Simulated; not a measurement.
**Gap series from Ir(111) / 4.75 Å vacuum / Ir(111)**

Wanted: the decay constant and apparent barrier from a series of gaps about Ir(111) / 4.75 Å vacuum / Ir(111).

Program: an electronic-structure code. Level of theory: plane-wave DFT, PBEsol, PAW files; density and current solved under bias between two reservoirs (Landauer), atoms on ideal sites; PAW set soft_1. Results are calculated unless marked as measured.

Report form: the programs' logs are mostly left out.

## Step 1: The structure

The cell holds 22 atoms: 22 Ir. Cell: a = 2.715 Å, b = 2.715 Å, c = 63.084 Å, α = 90.0°, β = 90.0°, γ = 120.0°. It derives from Ir. Regions: left lead, 11 atoms (11 Ir); right lead, 11 atoms (11 Ir). Vacuum lies along c.

## Step 2: Gap of 4.75 Å

The density is solved on a 8×8 mesh with one point along the slab's normal, since vacuum closes the cell; the transmission takes a finer 18×18 mesh, because tunnelling weighs small parts of the zone. The current is taken at 300 K, and the energy step of 0.036 eV resolves that Fermi function; the density is filled with the wider smearing of 0.1 eV, which the coarser mesh needs. The outer part of each lead acts as a reservoir.

File input.yaml:

```yaml
crystal:
  lattice:
    - [2.7148657757, 0.0, 0.0]
    - [-1.3574328878, 2.3511427296, 0.0]
    - [0.0, 0.0, 63.0835724705]
  atoms:
    - { symbol: Ir, position: [0.0, 0.0, 0.1109639122] }
    - { symbol: Ir, position: [0.3333333333, 0.6666666667, 0.146102674] }
    - { symbol: Ir, position: [0.6666666667, 0.3333333333, 0.1812414358] }
    - { symbol: Ir, position: [0.0, 0.0, 0.2163801975] }
    - { symbol: Ir, position: [0.3333333333, 0.6666666667, 0.2515189593] }
    - { symbol: Ir, position: [0.6666666667, 0.3333333333, 0.286657721] }
    - { symbol: Ir, position: [0.0, 0.0, 0.3217964828] }
    - { symbol: Ir, position: [0.3333333333, 0.6666666667, 0.3569352445] }
    - { symbol: Ir, position: [0.6666666667, 0.3333333333, 0.3920740063] }
    - { symbol: Ir, position: [0.0, 0.0, 0.427212768] }
    - { symbol: Ir, position: [0.3333333333, 0.6666666667, 0.4623515298] }
    - { symbol: Ir, position: [0.0, 0.0, 0.5376484702] }
    - { symbol: Ir, position: [0.3333333333, 0.6666666667, 0.572787232] }
    - { symbol: Ir, position: [0.6666666667, 0.3333333333, 0.6079259937] }
    - { symbol: Ir, position: [0.0, 0.0, 0.6430647555] }
    - { symbol: Ir, position: [0.3333333333, 0.6666666667, 0.6782035172] }
    - { symbol: Ir, position: [0.6666666667, 0.3333333333, 0.713342279] }
    - { symbol: Ir, position: [0.0, 0.0, 0.7484810407] }
    - { symbol: Ir, position: [0.3333333333, 0.6666666667, 0.7836198025] }
    - { symbol: Ir, position: [0.6666666667, 0.3333333333, 0.8187585642] }
    - { symbol: Ir, position: [0.0, 0.0, 0.853897326] }
    - { symbol: Ir, position: [0.3333333333, 0.6666666667, 0.8890360878] }
kpoints:
  mp_grid: { grid: [8, 8, 1] }
hamiltonian:
  xc: pbesol
  pseudopotentials: { kind: paw, paw: { folder: soft_1 }, xc_functional: pbe }
scf:
  occupations: { method: fermi_dirac, width: 0.1 }
  max_iter: 80
output:
  current_voltage:
    leads: [[4, 5], [15, 16]]
    bias: [0.6]
    kmesh: [18, 18]
    de: 0.036
    electrode_ends: [10, 11]
  write_potential: true
  write_density: true
  volumetric_format: npy
  elf: true
```

The run is started by

```bash
$ dft run input.yaml --threads 4 --pin off --max-ram 15360MiB --backend cpu --events-out ev --progress --plain --runs-dir out
```

Wall time 4.3 min (4 threads of Arm Neoverse V1, shared host); peak memory 3.2 GiB.

This step gave:

| Item | Value |
| --- | --- |
| free energy | -259605.1964 eV |
| energy at zero smearing | -259604.7176 eV |
| Fermi energy | 18.52 eV |
| conductance at 0 V | 1.11e14 S/m² |
| conductance at 0 V per cell | 0.09143 G₀ |
| current at 0.6 V | 4.40e-6 A |
| voltage drop at 0.6 V | 0.5827 V |
| cell area | 6.383 Å² |
| I/V at the lowest positive bias, per cell | 0.09470 G₀ |

Cell area 6.383 Å². Table of current through one cell, I by bias:

```csv
bias (V),"current through one cell, I (μA)"
0.000,0
0.600,4.40
```

Curves for up to five of the biases; the window between the two Fermi levels is ±V/2. The transmission per spin, zone mean by energy, zero at the mean Fermi level; read off at these points:

```csv
energy (eV),0 V,0.6 V
-0.576,-,0.0905
-0.540,-,0.0753
-0.504,-,0.0703
-0.468,-,0.0766
-0.432,-,0.0742
-0.396,-,0.0772
-0.360,-,0.0811
-0.324,-,0.0877
-0.288,0.142,0.0952
-0.252,0.107,0.105
-0.216,0.1000,0.111
-0.180,0.0954,0.112
-0.144,0.0907,0.116
-0.108,0.0868,0.117
-0.072,0.0864,0.125
-0.036,0.0871,0.117
0.000,0.0884,0.0998
0.036,0.0933,0.0842
0.072,0.111,0.0782
0.108,0.119,0.0768
0.144,0.112,0.0748
0.180,0.104,0.0759
0.216,0.136,0.0754
0.252,0.101,0.0741
0.288,0.0954,0.0777
0.324,-,0.0806
0.360,-,0.0828
0.396,-,0.0901
0.432,-,0.0825
0.468,-,0.0797
0.504,-,0.0886
0.540,-,0.0750
0.576,-,0.0743
```

Open channels of the leads at 0 V, zone mean against energy, zero at the Fermi level:

| energy (eV) | channels left | channels right |
| --- | --- | --- |
| -0.288 | 1.45 | 1.45 |
| -0.252 | 1.45 | 1.45 |
| -0.216 | 1.45 | 1.45 |
| -0.180 | 1.41 | 1.41 |
| -0.144 | 1.41 | 1.41 |
| -0.108 | 1.41 | 1.41 |
| -0.072 | 1.49 | 1.49 |
| -0.036 | 1.52 | 1.52 |
| 0.000 | 1.56 | 1.56 |
| 0.036 | 1.65 | 1.65 |
| 0.072 | 1.69 | 1.69 |
| 0.108 | 1.65 | 1.65 |
| 0.144 | 1.73 | 1.73 |
| 0.180 | 1.77 | 1.77 |
| 0.216 | 1.88 | 1.88 |
| 0.252 | 1.78 | 1.78 |
| 0.288 | 1.71 | 1.71 |

Table of Hartree potential energy less that at 0 V, planar mean, 0.6 V by z:

```csv
z (Å),"Hartree potential energy less that at 0 V, planar mean, 0.6 V (eV)"
0,-0.00244
2,0.112
4,0.225
6,0.301
8,0.301
10,0.301
12,0.300
14,0.299
16,0.299
18,0.298
20,0.294
22,0.292
24,0.290
26,0.288
28,0.284
30,0.276
32,-0.117
34,-0.291
36,-0.298
38,-0.290
40,-0.290
42,-0.288
44,-0.290
46,-0.291
48,-0.294
50,-0.297
52,-0.298
54,-0.299
56,-0.298
58,-0.283
60,-0.179
62,-0.0644
```

Valence density in the ca plane at fractional y = 0.667, with atoms of Ir within 0.2 Å of it. It is the smooth field of the valence electrons, not physical close to the nuclei.

Values in e/Å³, 5 rows by 16 columns, each cell a mean:
```
1.4 0.6 1.7 0.4 0.5 0.4 1.4 0.9 1.1 1.3 0.4 0.5 0.1 0.0 0.0 0.0
1.0 0.5 1.0 0.5 1.4 0.6 1.0 0.7 0.7 0.8 0.6 1.3 0.2 0.0 0.0 0.0
0.4 0.3 0.4 0.8 6.4 1.8 0.4 0.3 0.3 0.4 2.3 6.1 0.4 0.0 0.0 0.0
0.3 0.2 0.4 0.9 7.7 2.2 0.4 0.3 0.3 0.4 2.8 7.3 0.5 0.0 0.0 0.0
0.7 0.4 0.8 0.5 2.6 0.8 0.7 0.5 0.6 0.7 1.0 2.4 0.2 0.0 0.0 0.0
```
Columns run along c (16.0 Å, from fractional 0.71 to 0.97 of the cell), rows up along a (2.7 Å). Atoms in or near the plane, at fractional coordinates: Ir at (0.78, 0.33), Ir at (0.89, 0.33).

Electrostatic potential energy in the ca plane at fractional y = 0.667, with atoms of Ir within 0.2 Å of it. With pseudopotentials it is smooth inside the atoms' cores, unlike the true potential.

Values in eV, 5 rows by 16 columns, each cell a mean:
```
 -6  11 -11  16  15  17  -5   4   1  -3  18  16  22  24  24  24
  3  14   1  15  -3  13   3  10   9   6  11  -2  20  24  24  24
 17  20  16   8 -44  -5  16  18  18  17 -10 -42  13  24  24  24
 18  20  18   6 -48 -10  18  19  19  18 -15 -46  11  24  24  24
  9  16   6  13 -18   8   9  14  12  10   5 -16  18  24  24  24
```
Columns run along c (16.0 Å, from fractional 0.71 to 0.97 of the cell; values clipped at the 3rd and 97th percentile), rows up along a (2.7 Å). Atoms in or near the plane, at fractional coordinates: Ir at (0.78, 0.33), Ir at (0.89, 0.33).

ELF in the ca plane at fractional y = 0.667, with atoms of Ir within 0.2 Å of it. It is the smooth field of the valence electrons, not physical close to the nuclei.

Ten even steps from '0' (0.00) to '9' (0.58), each cell a mean:
```
76555677544555444676555577644455554310000000
76555677544555444676555577644455554310000000
65454565455666555566554565445566644210000000
54434444555999755445434454455899853210000000
54323455546989855554323455456988963210000000
54323455546989855554323455456988963210000000
54434454556999755444433454456899953210000000
55444565555676555555444565455577644210000000
```
Columns run along c (16.0 Å, from fractional 0.71 to 0.97 of the cell), rows up along a (2.7 Å). Atoms in or near the plane, at fractional coordinates: Ir at (0.78, 0.33), Ir at (0.89, 0.33).

I/V at 0.6 V is 0.09470 G0 per cell.

By hand: at 0.6 V the transmission averages 0.0950 per spin between −V/2 and V/2, so I ≈ G0 T V = 7.748×10⁻⁵ S × 0.0950 × 0.6 V = 4.4e-6 A, against 4.4e-6 A from the program's sum.

## Step 3: Gap of 6.5 Å, plane to plane

The electrodes are moved to 6.5 Å; the physical settings stay.

The cell differs from the one that the last finished run ended in (c 63.084 → 64.834 Å).

File input.yaml:

```yaml
crystal:
  lattice:
    - [2.7148657757, 0.0, 0.0]
    - [-1.3574328878, 2.3511427296, 0.0]
    - [0.0, 0.0, 64.8335724705]
  atoms:
    - { symbol: Ir, position: [0.0, 0.0, 0.1079687534] }
    - { symbol: Ir, position: [0.3333333333, 0.6666666667, 0.1421590431] }
    - { symbol: Ir, position: [0.6666666667, 0.3333333333, 0.1763493328] }
    - { symbol: Ir, position: [0.0, 0.0, 0.2105396225] }
    - { symbol: Ir, position: [0.3333333333, 0.6666666667, 0.2447299121] }
    - { symbol: Ir, position: [0.6666666667, 0.3333333333, 0.2789202018] }
    - { symbol: Ir, position: [0.0, 0.0, 0.3131104915] }
    - { symbol: Ir, position: [0.3333333333, 0.6666666667, 0.3473007812] }
    - { symbol: Ir, position: [0.6666666667, 0.3333333333, 0.3814910708] }
    - { symbol: Ir, position: [0.0, 0.0, 0.4156813605] }
    - { symbol: Ir, position: [0.3333333333, 0.6666666667, 0.4498716502] }
    - { symbol: Ir, position: [0.0, 0.0, 0.5501283498] }
    - { symbol: Ir, position: [0.3333333333, 0.6666666667, 0.5843186395] }
    - { symbol: Ir, position: [0.6666666667, 0.3333333333, 0.6185089292] }
    - { symbol: Ir, position: [0.0, 0.0, 0.6526992188] }
    - { symbol: Ir, position: [0.3333333333, 0.6666666667, 0.6868895085] }
    - { symbol: Ir, position: [0.6666666667, 0.3333333333, 0.7210797982] }
    - { symbol: Ir, position: [0.0, 0.0, 0.7552700879] }
    - { symbol: Ir, position: [0.3333333333, 0.6666666667, 0.7894603775] }
    - { symbol: Ir, position: [0.6666666667, 0.3333333333, 0.8236506672] }
    - { symbol: Ir, position: [0.0, 0.0, 0.8578409569] }
    - { symbol: Ir, position: [0.3333333333, 0.6666666667, 0.8920312466] }
kpoints:
  mp_grid: { grid: [8, 8, 1] }
hamiltonian:
  xc: pbesol
  pseudopotentials: { kind: paw, paw: { folder: soft_1 }, xc_functional: pbe }
scf:
  occupations: { method: fermi_dirac, width: 0.1 }
  max_iter: 80
output:
  current_voltage:
    leads: [[4, 5], [15, 16]]
    bias: [0.6]
    kmesh: [18, 18]
    de: 0.036
    electrode_ends: [10, 11]
  write_potential: true
  write_density: true
  volumetric_format: npy
```

Run time: 4.5 min. Hardware: 4 threads; peak memory 3 GiB; 16 min of CPU time.

This step gave:

```yaml
free_energy: -259605.1491 eV
energy_at_zero_smearing: -259604.6688 eV
fermi_energy: 17.87 eV
conductance_at_0_v: 1.57e12 S/m²
conductance_at_0_v_per_cell: 0.001293 G₀
current_at_0p6_v: 7.13e-8 A
voltage_drop_at_0p6_v: 0.5983 V
i_v_at_the_lowest_positive_bias_per_cell: 0.001534 G₀
```

Cell area 6.383 Å². Table of current through one cell, I by bias:

```
bias (V)  current through one cell, I (nA)
   0.000                                 0
   0.600                              71.3
```

I/V at 0.6 V is 0.001534 G0 per cell, against 0.09470 at 4.75 Å.

## Step 4: Gap of 3.25 Å, plane to plane

The gap changes to 3.25 Å.

The cell differs from the one that the last finished run ended in (c 64.834 → 61.584 Å).

input.yaml, the sections that differ from step 3:

```yaml
crystal:
  lattice:
    - [2.7148657757, 0.0, 0.0]
    - [-1.3574328878, 2.3511427296, 0.0]
    - [0.0, 0.0, 61.5835724705]
  atoms:
    - { symbol: Ir, position: [0.0, 0.0, 0.1136666763] }
    - { symbol: Ir, position: [0.3333333333, 0.6666666667, 0.149661318] }
    - { symbol: Ir, position: [0.6666666667, 0.3333333333, 0.1856559597] }
    - { symbol: Ir, position: [0.0, 0.0, 0.2216506013] }
    - { symbol: Ir, position: [0.3333333333, 0.6666666667, 0.257645243] }
    - { symbol: Ir, position: [0.6666666667, 0.3333333333, 0.2936398847] }
    - { symbol: Ir, position: [0.0, 0.0, 0.3296345263] }
    - { symbol: Ir, position: [0.3333333333, 0.6666666667, 0.365629168] }
    - { symbol: Ir, position: [0.6666666667, 0.3333333333, 0.4016238097] }
    - { symbol: Ir, position: [0.0, 0.0, 0.4376184513] }
    - { symbol: Ir, position: [0.3333333333, 0.6666666667, 0.473613093] }
    - { symbol: Ir, position: [0.0, 0.0, 0.526386907] }
    - { symbol: Ir, position: [0.3333333333, 0.6666666667, 0.5623815487] }
    - { symbol: Ir, position: [0.6666666667, 0.3333333333, 0.5983761903] }
    - { symbol: Ir, position: [0.0, 0.0, 0.634370832] }
    - { symbol: Ir, position: [0.3333333333, 0.6666666667, 0.6703654737] }
    - { symbol: Ir, position: [0.6666666667, 0.3333333333, 0.7063601153] }
    - { symbol: Ir, position: [0.0, 0.0, 0.742354757] }
    - { symbol: Ir, position: [0.3333333333, 0.6666666667, 0.7783493987] }
    - { symbol: Ir, position: [0.6666666667, 0.3333333333, 0.8143440403] }
    - { symbol: Ir, position: [0.0, 0.0, 0.850338682] }
    - { symbol: Ir, position: [0.3333333333, 0.6666666667, 0.8863333237] }
# kpoints, hamiltonian, scf, output: as in step 3
```

The job ended after 4.1 min (4 threads; peak memory 2.8 GiB).

This step gave:

```
free energy                               : -259605.8428 eV
energy at zero smearing                   : -259605.3733 eV
Fermi energy                              : 19.11 eV
conductance at 0 V                        : 1.01e15 S/m²
conductance at 0 V per cell               : 0.8359 G₀
current at 0.6 V                          : 3.45e-5 A
voltage drop at 0.6 V                     : 0.4271 V
I/V at the lowest positive bias, per cell : 0.7426 G₀
```

Cell area 6.383 Å². The current through one cell, I by bias:

| bias (V) | current through one cell, I (μA) |
| --- | --- |
| 0.000 | 0 |
| 0.600 | 34.5 |

I/V at 0.6 V is 0.7426 G0 per cell, against 0.001534 at 6.5 Å.

By hand for the two widest gaps: β = ln(0.0947/0.00153) / (6.5 − 4.75) Å = 2.36 Å⁻¹, and ħ²β²/8m = 0.9525 eV Å² × β² = 5.29 eV.

## Step 5: The ladder

Times are for 4 threads of Arm Neoverse V1, shared host. The runs compared:

| no. | gap (A, plane to plane) | I/V at the lowest positive bias, per cell (G₀) | current at 0.6 V (A) | time | memory (GiB) |
| --- | --- | --- | --- | --- | --- |
| 1 | 3.25 | 0.7426 | 3.45e-5 | 4.1 min | 2.8 |
| 2 | 4.75 | 0.09470 | 4.40e-6 | 4.3 min | 3.2 |
| 3 | 6.5 | 0.001534 | 7.13e-8 | 4.5 min | 3.0 |

The runs together. The transmission per spin at 0 V, zone mean by energy, zero at the Fermi level:

```csv
energy (eV),3.25,4.75,6.5
-0.288,0.748,0.142,0.00180
-0.252,0.764,0.107,0.00137
-0.216,0.790,0.1000,0.00129
-0.180,0.742,0.0954,0.00126
-0.144,0.726,0.0907,0.00123
-0.108,0.741,0.0868,0.00122
-0.072,0.782,0.0864,0.00122
-0.036,0.814,0.0871,0.00123
0.000,0.854,0.0884,0.00125
0.036,0.849,0.0933,0.00131
0.072,0.843,0.111,0.00153
0.108,0.849,0.119,0.00182
0.144,0.881,0.112,0.00168
0.180,0.890,0.104,0.00153
0.216,0.877,0.136,0.00279
0.252,0.868,0.101,0.00152
0.288,0.847,0.0954,0.00153
```

## Step 6: Summary of results

| Quantity | Value |
| --- | --- |
| I/V at 0.6 V, gap 3.25 Å | 0.7426 G0 per cell |
| I/V at 0.6 V, gap 4.75 Å | 0.09470 G0 per cell |
| I/V at 0.6 V, gap 6.5 Å | 0.001534 G0 per cell |
| decay constant β over all gaps | 1.91 Å⁻¹ |
| decay constant β between the two widest gaps | 2.36 Å⁻¹ |
| apparent barrier ħ²β²/8m from the widest gaps | 5.29 eV |

What this shows: Between the two widest gaps the current (at 0.6 V) falls by a factor of 11 per ångström (β = 2.4 Å⁻¹), an apparent barrier of 5.3 eV. The gaps are counted from plane to plane of nuclei. Over all gaps β is 1.9 Å⁻¹, lower, since the current saturates towards contact (0.74 G0 per cell at 3.25 Å). An apparent barrier under the work function is expected while the two surface potentials overlap. At 0.6 V the share of the bias that falls between the cuts in the two leads rises from 71 % at 3.25 Å to 99.7 % at 6.5 Å. On every other k-point the current at 6.5 Å differs by up to 12 % (at 0.6 V), so the mesh isn't converged. Spin-orbit coupling is left out, which matters for Ir.

[Logs are printed without paths, hosts, clocks, repeated set-up lines and the standing remarks that a program may print on its own settings, such as how far it seeks lower states.]

[Hosts, paths, dates, database ids (printed as entryN), source tags and the programs' standing remarks are cut or masked in the printed files.]
